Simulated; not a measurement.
## Photoemission of amorphous In2O3

How wide do site differences make the core lines of amorphous In2O3? Spin–orbit coupling is left out of the bands throughout.

Method: DFT, LDA, plane-wave PAW, scalar-relativistic; PAW set soft_1.

## Step 1: Set-up

The cell holds 30 atoms: 12 In and 18 O. Its edges and angles: a = 7.561 Å, b = 7.561 Å, c = 7.561 Å, α = 90.0°, β = 90.0°, γ = 90.0°. How the cell was made: glass; density 6.4 g/cm³; hottest run set to 3000 K; random start, relaxed, three short dynamics runs, relaxed.

## Step 2: Relaxing the atoms

Random starting positions are first pushed apart, with loose settings.

input.yaml reads:

```yaml
crystal:
  lattice:
    - [7.5607904869, 0.0, 0.0]
    - [0.0, 7.5607904869, 0.0]
    - [0.0, 0.0, 7.5607904869]
  atoms:
    - { symbol: In, position: [0.8050029237, 0.8079407897, 0.515325561] }
    - { symbol: In, position: [0.2858013801, 0.0539307024, 0.3833688808] }
    - { symbol: In, position: [0.4349475522, 0.9741861933, 0.8976776081] }
    - { symbol: In, position: [0.8442310376, 0.3924046643, 0.4930230187] }
    - { symbol: In, position: [0.8954482394, 0.872195468, 0.0185172177] }
    - { symbol: In, position: [0.2355164573, 0.3197846543, 0.7998795261] }
    - { symbol: In, position: [0.5070681389, 0.5063850014, 0.2361941284] }
    - { symbol: In, position: [0.8449268015, 0.3678807389, 0.9510229812] }
    - { symbol: In, position: [0.1709753839, 0.6483513551, 0.4446756772] }
    - { symbol: In, position: [0.5551876386, 0.6026814201, 0.7519811076] }
    - { symbol: In, position: [0.1929805913, 0.1637163206, 0.7230523038] }
    - { symbol: In, position: [0.6692514858, 0.1191273809, 0.2575082996] }
    - { symbol: O, position: [0.3720879386, 0.4348204774, 0.4182963483] }
    - { symbol: O, position: [0.5305620337, 0.2214383244, 0.5393520417] }
    - { symbol: O, position: [0.1094364724, 0.2780555573, 0.1824362712] }
    - { symbol: O, position: [0.5624476202, 0.9650164106, 0.6305781951] }
    - { symbol: O, position: [0.3064499824, 0.2494522584, 0.2269915023] }
    - { symbol: O, position: [0.1758023428, 0.6520600883, 0.1689114289] }
    - { symbol: O, position: [0.5375233923, 0.3911007043, 0.6478399771] }
    - { symbol: O, position: [0.6407672446, 0.1051865559, 0.8065806373] }
    - { symbol: O, position: [0.7165981033, 0.6257492053, 0.3037637098] }
    - { symbol: O, position: [0.6453002233, 0.7629070471, 0.1736743664] }
    - { symbol: O, position: [0.1987248318, 0.4290156145, 0.0258343565] }
    - { symbol: O, position: [0.3703601546, 0.7451095448, 0.1896339349] }
    - { symbol: O, position: [0.0229571068, 0.1359099486, 0.3989636441] }
    - { symbol: O, position: [0.7978577821, 0.4530674758, 0.2516785508] }
    - { symbol: O, position: [0.8003923842, 0.0859342343, 0.0504987636] }
    - { symbol: O, position: [0.259646331, 0.78733558, 0.9106805996] }
    - { symbol: O, position: [0.3399179232, 0.9472799028, 0.6479334499] }
    - { symbol: O, position: [0.8652773178, 0.9855318093, 0.3134239443] }
kpoints:
  mp_grid: { grid: [1, 1, 1] }
scf:
  occupations: { method: fermi_dirac, width: 0.1 }
  n_extra_bands: 21
hamiltonian:
  xc: lda
  pseudopotentials: { kind: paw, paw: { folder: soft_1 }, xc_functional: pbe }
output:
  forces: true
basis:
  ecutwfc: 320
relax:
  f_tol: 0.2
  max_steps: 25
```

Command:

```bash
dft run input.yaml --threads 8 --pin off --max-ram 23552MiB --backend cpu --events-out ev --progress --plain --runs-dir out
```

Numbers of over 12 decimals in the logs are rounded to 6 here.

The log of the run:

```text
Warning: basis.ecutwfc = 320 eV is below the records' recommended 420 eV, and the density's cutoff is lower with it unless basis.ecutrho_ratio is high enough to keep the records' density cutoff: compare with a run at a higher cutoff
scf.n_extra_bands = 21 over 132 filled bands (N_el = 264.0): the run solves 153 bands
Engine: dft, x86_64-unknown-linux-gnu
Pseudopotentials: kind: paw
Pseudopotential: In, paw, valence charge 13, recommended cutoff 420 eV (normal), soft_1/In.paw
Pseudopotential: O, paw, valence charge 6, recommended cutoff 420 eV (normal), soft_1/O.paw
Functional definition: SPW92
  exchange = slater_x
  correlation = pw_c
Crystal: 30 atoms, lattice volume = 432.217 Å³
Basis set: ecut = 320 eV, 5575 PW (Γ)
Bands: 153, of which v1, the nominal top of the filled ones, is band 132 counted from 1 (131 counted from 0)
Symmetry: 1 space group operations
Space group: P1 (ITA 1), of the structure as read, at distance tolerance 7.6e-5 Å
k-points: 1
Non-local potential: In, projectors of the file, l = 0: 2, l = 1: 2, l = 2: 2, l = 3: 1
Non-local potential: O, projectors of the file, l = 0: 2, l = 1: 2, l = 2: 1
PAW form: soft (Blöchl's): semilocal exchange-correlation on the pseudo side does not see the compensation charge
PAW frozen core: In, regenerated for the run's functional, and the local potential with it (the file was generated under x = pbe(κ = 0.804, μ = 0.219515), c = pbe(β = 0.066725))
PAW frozen core: O, regenerated for the run's functional, and the local potential with it (the file was generated under x = pbe(κ = 0.804, μ = 0.219515), c = pbe(β = 0.066725))
PAW one-centre angular grid: In, 590 points (default); XC on 64 Gauss nodes
PAW one-centre angular grid: O, 110 points (default); XC on 64 Gauss nodes
Initial density: superposition of atomic densities (chi_scale 0.1, normalization cell, long waves 3 % of neutral atoms (reshape's long-wave potential 1.03 eV rms, cloud 2.08 Å wide))
Initial wavefunctions: pseudopotential atomic-orbital guess
Functional: x = slater, c = lda
SCF iter   1: F=—  HF=-75428.418433 eV  |F-HF|=—  |Δ(HF+E_count)|=         —  Δρ=1.95e-1  dr2=3.70e2  ethr=3.10e-3  ⟨swp⟩=7.0  Hψ=801  notcnv=0
preconditioner: auto → LDOS  [metal: Δε(μ)=0.218 eV  Ē_g=14.248 eV  σ=0.100 eV  W_gap=0.50  n_scr=122 (ndim 8)  ℏωp=28.7 eV  f_vac=0.015  D(μ)=11.72/eV (n_scr^D=80)  β→1.0]
SCF iter   2: F=—  HF=-75408.512331 eV  |F-HF|=—  |Δ(HF+E_count)|=    1.99e1  Δρ=1.82e-1  dr2=1.82e2  ethr=3.10e-3  ⟨swp⟩=9.0  Hψ=652  notcnv=0  defer=1
SCF iter   3: F=—  HF=-75375.299542 eV  |F-HF|=—  |Δ(HF+E_count)|=    3.32e1  Δρ=5.68e-2  dr2=1.46e1  ethr=3.10e-3  ⟨swp⟩=4.0  Hψ=488  notcnv=0  defer=1
SCF iter   4: F=—  HF=-75373.039960 eV  |F-HF|=—  |Δ(HF+E_count)|=    2.26e0  Δρ=2.31e-2  dr2=2.62e0  ethr=3.10e-3  ⟨swp⟩=8.0  Hψ=400  notcnv=0  defer=1
[...]
relax step   5: F+E_penalty+E_count = -75436.64456954 eV  Δ(F+E_penalty+E_count) = -6.448e0 eV  max|allowed force component| = 2.635e0 eV/Å  Δτ_max = 0.1948 Å  (9 SCF iters, dr2 threshold 1.00e-4 eV, accepted)
relax step  10: F+E_penalty+E_count = -75448.60134359 eV  Δ(F+E_penalty+E_count) = -1.395e0 eV  max|allowed force component| = 6.858e-1 eV/Å  Δτ_max = 0.1951 Å  (8 SCF iters, dr2 threshold 1.00e-4 eV, accepted)
relax step  15: F+E_penalty+E_count = -75451.09312520 eV  Δ(F+E_penalty+E_count) = -2.695e-1 eV  max|allowed force component| = 5.346e-1 eV/Å  Δτ_max = 0.1923 Å  (8 SCF iters, dr2 threshold 1.00e-4 eV, accepted)
relax step  20: F+E_penalty+E_count = -75452.82438261 eV  Δ(F+E_penalty+E_count) = -3.940e-1 eV  max|allowed force component| = 6.223e-1 eV/Å  Δτ_max = 0.1930 Å  (8 SCF iters, dr2 threshold 5.89e-5 eV, accepted)
relax step  25: F+E_penalty+E_count = -75454.61197471 eV  Δ(F+E_penalty+E_count) = -2.436e-1 eV  max|allowed force component| = 3.562e-1 eV/Å  Δτ_max = 0.1951 Å  (12 SCF iters, accepted)
Step failed. What follows is not a result of the run: it is the report of the last solve that finished, which converged after 12 SCF iterations.
Free energy (F): -75454.611975 eV
Harris-Foulkes:  -75454.611975 eV  (|F-HF|=1.60e-9)
Internal energy: -75454.607182 eV  (E = F + TS)
E sigma→0 (E₀):  -75454.609578 eV
Entropy (-TS):   -0.004793 eV (-0.160 meV/atom)
Fermi energy:    9.135246 eV
--- Per-component energies (eV) ---
  E_band       = -449.038688
  E_kinetic    = 5677.304154
  E_local      = -19544.864564  (includes V_loc(G=0)·N_el)
  E_nonlocal   = 4919.790456
  E_hartree    = 7666.729286
  E_xc         = -2969.804234
  E_vxc        = -2714.667132  (∫ρ·V_xc dr)
  E_paw        = -51546.647192  (= ΣΔE_a)
  E_vpaw       = -4120.113293  (= ΣTr[D̂ρ^β])
  E_aug_tail   = 0.051721  (compensation charges beyond the density's cutoff)
  E_ewald      = -19662.325810
  E_core_change = 5.159002  (= ΣΔE_core)
  E_smearing   = -0.004793  (= −TS)
  E_closure    = 0.000000  (closes the sum)
  Σ components = -75454.611975   (vs F -75454.611975, Δ=0.00e0)
--- Forces (eV/Å), atoms counted from 1 ---
  atom   1  In    -0.01372281    -0.14129105     0.20178655
  atom   2  In     0.02189290    -0.00740283     0.21804691
  atom   3  In     0.03511425    -0.02167483    -0.00239402
  atom   4  In     0.06721019    -0.00111112     0.13557547
  atom   5  In    -0.00540942    -0.12141588    -0.14894062
  atom   6  In    -0.17662874    -0.08936930    -0.09403989
  atom   7  In    -0.08468190     0.23298337     0.04528332
  atom   8  In     0.05872612    -0.01574202    -0.04026784
[...]
atom  27  O      0.21962620    -0.01860128    -0.17585650
  atom  28  O     -0.15213812    -0.03109492     0.02644558
  atom  29  O      0.00015462    -0.03552199    -0.01463346
  atom  30  O     -0.11244211    -0.11442446    -0.03242614
  max |Σ_I F_I| component: 5.77e-5 eV/Å
--- Band table (eV) ---
  k-point 0: bands = [... 128 lower, 7.8744, 7.9480, 8.2893, 8.4703, 9.7959, 10.0149, 10.2468, 10.8691, ... 17 higher]
End of that report.
Error: geometry relaxation did not converge after 25 steps: max|allowed force component| = 3.56e-1 eV/Å (threshold 2.0e-1). Raise `relax.max_steps` over both its present limit and 25, loosen `relax.f_tol`, or start from a geometry closer to equilibrium. Where this run's directory can be resumed (`checkpoint.write`), a resume goes on for up to `relax.max_steps` more
```

The job ended after 17 s (8 threads of INTEL XEON PLATINUM 8581C at 2.10GHz (Emerald Rapids), shared host; peak memory 0.47 GiB).

No converged result was reached; the numbers in the log don't describe the system.

The program's message: “Error: geometry relaxation did not converge after 25 steps: max|allowed force component| = 3.56e-1 eV/Å (threshold 2.0e-1). Raise `relax.max_steps` over both its present limit and 25, loosen `relax.f_ …”

(Continued in part 2 of 7.)

[Logs are printed without paths, hosts, clocks, repeated set-up lines and the standing remarks that a program may print on its own settings, such as how far it seeks lower states.]

[Hosts, paths, dates, database ids (printed as entryN), source tags and the programs' standing remarks are cut or masked in the printed files.]

[Maps of the electrostatic potential energy from the program leave out the sawtooth potential of an applied field or a dipole correction, so their vacuum need not be flat; work functions include it.]
